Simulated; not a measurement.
# Simulated STM of Pd(100)-p(2x2)-I, hollow site, part 2 of 2

What would an STM show on Pd(100)-p(2x2)-I, hollow site at several biases?

Plane-wave DFT, PBE, built-in PAW (the session's first sound run).

So far, work function, upper face (eV): step 2 (relaxation) 4.49; step 3 (images and spectra) 4.46.

### Step 4. The same run with other settings

A run with a changed input: it repeats the earlier run that gave the images with kpoints.mp_grid.grid from [12, 12, 1] to [3, 3, 1]; its output block differs too.

input.yaml reads:

```yaml
crystal:
  lattice:
    - [5.5012907576, 0.0, 0.0]
    - [0.0, 5.5012907576, 0.0]
    - [0.0, 0.0, 24.8976466009]
  atoms:
    - { symbol: Pd, position: [0.25, 0.25, 0.3413977287] }
    - { symbol: Pd, position: [0.25, 0.75, 0.3413977287] }
    - { symbol: Pd, position: [0.75, 0.25, 0.3413977287] }
    - { symbol: Pd, position: [0.75, 0.75, 0.3413977287] }
    - { symbol: Pd, position: [0.0, 0.0, 0.4195175619] }
    - { symbol: Pd, position: [0.0, 0.5, 0.4195175619] }
    - { symbol: Pd, position: [0.5, 0.0, 0.4195175619] }
    - { symbol: Pd, position: [0.5, 0.5, 0.4195175619] }
    - { symbol: Pd, position: [0.25, 0.25, 0.4992640211] }
    - { symbol: Pd, position: [0.25, 0.75, 0.4998854723] }
    - { symbol: Pd, position: [0.75, 0.25, 0.4998854723] }
    - { symbol: Pd, position: [0.75, 0.75, 0.502158059] }
    - { symbol: Pd, position: [-0.0044247301, -0.0044247301, 0.5816291271] }
    - { symbol: Pd, position: [-0.0044247301, 0.5044247301, 0.5816291271] }
    - { symbol: Pd, position: [0.5044247301, -0.0044247301, 0.5816291271] }
    - { symbol: Pd, position: [0.5044247301, 0.5044247301, 0.5816291271] }
    - { symbol: I, position: [0.25, 0.25, 0.655219188] }
kpoints:
  mp_grid: { grid: [3, 3, 1] }
hamiltonian:
  xc: pbe
scf:
  occupations: { method: fermi_dirac, width: 0.05 }
  convergence: { dr2_threshold: 1.0e-09 }
  n_extra_bands: 33
efield:
  axis: 3
  dipole_correction: true
  ramp_position: 0.97
  ramp_width: 0.06
output:
  band_densities: [{ e_range: [-1.0, 0] }, { e_range: [0, 1.0] }]
  write_potential: true
  write_density: true
  volumetric_format: npy
```

The run is started by

```
$ dft run input.yaml --threads 4 --pin off --max-ram 12288MiB --backend cpu --events-out ev --progress --plain --runs-dir out
```

The job ended after 10 s (4 threads of Intel Xeon 6975P-C (Granite Rapids), shared host; peak memory 2 GiB; 39 s of CPU time).

```tsv
quantity	this run	earlier run	difference
work function, upper face (eV)	4.447	4.457	-0.010
work function, lower face (eV)	5.129	5.115	0.014
dipole along the normal (e·Å)	0.1141	0.1101	0.0040
decay constant at -1 V (Å⁻¹)	1.242	1.259	-0.016
corrugation at -1 V, setpoint from 3 Å (Å)	1.518	1.432	0.086
decay constant at +1 V (Å⁻¹)	1.104	1.114	-0.0097
corrugation at +1 V, setpoint from 3 Å (Å)	1.716	1.964	-0.25
```

What moves beyond 0.01 in its unit (for the dipole 0.5 % and 5e-5 e·Å, for corrugations under 0.1 Å a tenth of their size): corrugation at +1 V, setpoint from 3 Å (-0.248 Å), corrugation at -1 V, setpoint from 3 Å (+0.0857 Å), dipole along the normal (+0.00402 e·Å), decay constant at -1 V (-0.0163 Å⁻¹) and work function, lower face (+0.0138 eV), among others.

The change shows in the results, which are not taken further.

### Step 5. The same run with other settings: scf.mixing.algorithm = "anderson" and scf.mixing.beta = 0.2

Another changed input: it repeats the earlier run that gave the images with scf.mixing.algorithm to anderson and scf.mixing.beta to 0.2; its output block differs too.

Edit input.yaml of step 4 so:

```diff
@@ -24,3 +24,3 @@
 kpoints:
-  mp_grid: { grid: [3, 3, 1] }
+  mp_grid: { grid: [12, 12, 1] }
 hamiltonian:
@@ -31,2 +31,3 @@
   n_extra_bands: 33
+  mixing: { algorithm: anderson, beta: 0.2 }
 efield:
```

Wall time 2.1 min (4 threads); peak memory 5.4 GiB.

This step gave:

| Quantity | Value |
| --- | --- |
| step between the vacuum levels | -0.6581 eV |

Tip height over the top atom over a1 and a2. Constant current at the density 4.340e-05 e/Å^3, sample bias -1 V.

Values in Å, 12 rows by 16 columns, each cell a mean:
```
2.78 2.89 2.97 3.02 3.03 3.01 2.96 2.87 2.73 2.58 2.42 2.28 2.23 2.30 2.45 2.61
2.55 2.66 2.74 2.78 2.80 2.78 2.72 2.64 2.51 2.37 2.24 2.14 2.10 2.15 2.26 2.39
2.39 2.49 2.56 2.61 2.62 2.60 2.55 2.47 2.35 2.24 2.14 2.06 2.03 2.07 2.15 2.26
2.47 2.57 2.65 2.70 2.71 2.69 2.64 2.56 2.43 2.30 2.19 2.10 2.07 2.11 2.20 2.32
2.69 2.80 2.88 2.93 2.95 2.92 2.87 2.79 2.65 2.50 2.35 2.22 2.18 2.24 2.37 2.53
2.91 3.02 3.09 3.14 3.16 3.14 3.08 3.00 2.86 2.71 2.54 2.38 2.32 2.41 2.57 2.74
3.08 3.19 3.26 3.31 3.32 3.30 3.25 3.18 3.04 2.89 2.71 2.55 2.48 2.57 2.74 2.92
3.18 3.28 3.35 3.40 3.41 3.39 3.34 3.27 3.14 2.99 2.81 2.64 2.57 2.67 2.84 3.01
3.22 3.32 3.39 3.44 3.45 3.43 3.38 3.31 3.18 3.03 2.86 2.68 2.61 2.71 2.89 3.06
3.20 3.30 3.38 3.42 3.43 3.41 3.37 3.29 3.16 3.01 2.84 2.66 2.59 2.69 2.87 3.04
3.12 3.23 3.30 3.35 3.36 3.34 3.29 3.22 3.08 2.93 2.75 2.59 2.51 2.61 2.79 2.96
2.99 3.10 3.18 3.23 3.24 3.22 3.17 3.09 2.95 2.80 2.62 2.46 2.40 2.49 2.65 2.82
```
Columns: a1 from 0 to 0.95; rows upwards: a2 from 0 to 0.95.

Tip height over the top atom over a1 and a2. Constant current at the density 8.003e-05 e/Å^3, sample bias +1 V.

Values in Å, 12 rows by 16 columns, each cell a mean:
```
2.70 2.85 2.95 3.02 3.03 3.01 2.94 2.83 2.64 2.41 2.14 1.88 1.78 1.92 2.18 2.45
2.35 2.53 2.65 2.72 2.74 2.71 2.63 2.50 2.28 2.05 1.83 1.68 1.63 1.70 1.86 2.09
2.06 2.25 2.38 2.46 2.49 2.45 2.36 2.22 1.99 1.80 1.66 1.59 1.58 1.60 1.68 1.82
2.22 2.40 2.52 2.60 2.62 2.59 2.51 2.37 2.15 1.92 1.74 1.63 1.60 1.64 1.76 1.96
2.57 2.73 2.84 2.91 2.93 2.90 2.83 2.71 2.51 2.28 2.01 1.79 1.71 1.83 2.06 2.32
2.87 3.01 3.11 3.17 3.18 3.16 3.10 2.99 2.81 2.60 2.34 2.06 1.94 2.11 2.38 2.64
3.09 3.22 3.31 3.36 3.38 3.36 3.30 3.20 3.04 2.85 2.61 2.35 2.22 2.40 2.65 2.89
3.21 3.33 3.41 3.47 3.48 3.46 3.40 3.31 3.16 2.98 2.75 2.51 2.39 2.55 2.79 3.01
3.26 3.38 3.46 3.51 3.53 3.50 3.45 3.36 3.21 3.03 2.82 2.58 2.47 2.62 2.85 3.07
3.24 3.36 3.44 3.49 3.51 3.48 3.43 3.34 3.19 3.01 2.79 2.55 2.43 2.59 2.83 3.04
3.14 3.27 3.36 3.41 3.42 3.40 3.34 3.25 3.09 2.90 2.67 2.42 2.30 2.46 2.71 2.94
2.98 3.12 3.21 3.27 3.28 3.26 3.20 3.10 2.93 2.73 2.47 2.20 2.07 2.25 2.52 2.76
```
Columns: a1 from 0 to 0.95; rows upwards: a2 from 0 to 0.95.

```tsv
quantity	this run	earlier run	difference
work function, upper face (eV)	4.457	4.457	5.4e-5
work function, lower face (eV)	5.115	5.115	-4.5e-5
dipole along the normal (e·Å)	0.1101	0.1101	-1.7e-5
decay constant at -1 V (Å⁻¹)	1.259	1.259	1.1e-5
corrugation at -1 V, setpoint from 3 Å (Å)	1.432	1.432	-9.4e-6
decay constant at +1 V (Å⁻¹)	1.114	1.114	-8.9e-5
corrugation at +1 V, setpoint from 3 Å (Å)	1.964	1.964	-3.9e-5
```

Nothing in the table moves by 0.01 in its unit (for the dipole 0.5 % and 5e-5 e·Å). The run took 25 SCF cycles against 16.

### Step 6. Summary of results

```yaml
work_function: 4.46 eV
filled_states_sample_bias_minus_0p3_v_setpoint_the_mean_density_at_3_a: corrugation 1.7 Å, highest over I
filled_states_sample_bias_minus_0p3_v_setpoint_the_mean_density_at_5_a: corrugation 0.79 Å, highest over I
filled_states_sample_bias_minus_1_v_setpoint_the_mean_density_at_3_a: corrugation 1.4 Å, highest over I
filled_states_sample_bias_minus_1_v_setpoint_the_mean_density_at_5_a: corrugation 0.78 Å, highest over I
filled_states_sample_bias_minus_2_v_setpoint_the_mean_density_at_3_a: corrugation 1.4 Å, highest over I
filled_states_sample_bias_minus_2_v_setpoint_the_mean_density_at_5_a: corrugation 0.81 Å, highest over I
empty_states_sample_bias_plus_0p3_v_setpoint_the_mean_density_at_5_a: corrugation 0.91 Å, highest over I
empty_states_sample_bias_plus_1_v_setpoint_the_mean_density_at_3_a: corrugation 2.0 Å, highest over I
empty_states_sample_bias_plus_1_v_setpoint_the_mean_density_at_5_a: corrugation 1.0 Å, highest over I
empty_states_sample_bias_plus_2_v_setpoint_the_mean_density_at_3_a: corrugation 1.6 Å, highest over I
empty_states_sample_bias_plus_2_v_setpoint_the_mean_density_at_5_a: corrugation 0.94 Å, highest over I
```

What this shows: The bright spots lie over I in the filled states and over I in the empty states, with corrugations from 0.78 to 2.0 Å. Between 3 and 5 Å the density falls as exp(−2κz) with κ from 1.04 to 1.29 Å⁻¹, so the current drops by a factor of 8.1 to 13 per ångström. The Tersoff-Hamann model takes an s-wave tip and leaves out forces between tip and sample. The in-plane cell was held at the value typed in, not relaxed. Spin-orbit coupling is left out, which matters for the bands of elements this heavy.

[Logs are printed without paths, hosts, clocks, repeated set-up lines and the standing remarks that a program may print on its own settings, such as how far it seeks lower states.]

[Hosts, paths, dates, database ids (printed as entryN), source tags and the programs' standing remarks are cut or masked in the printed files.]
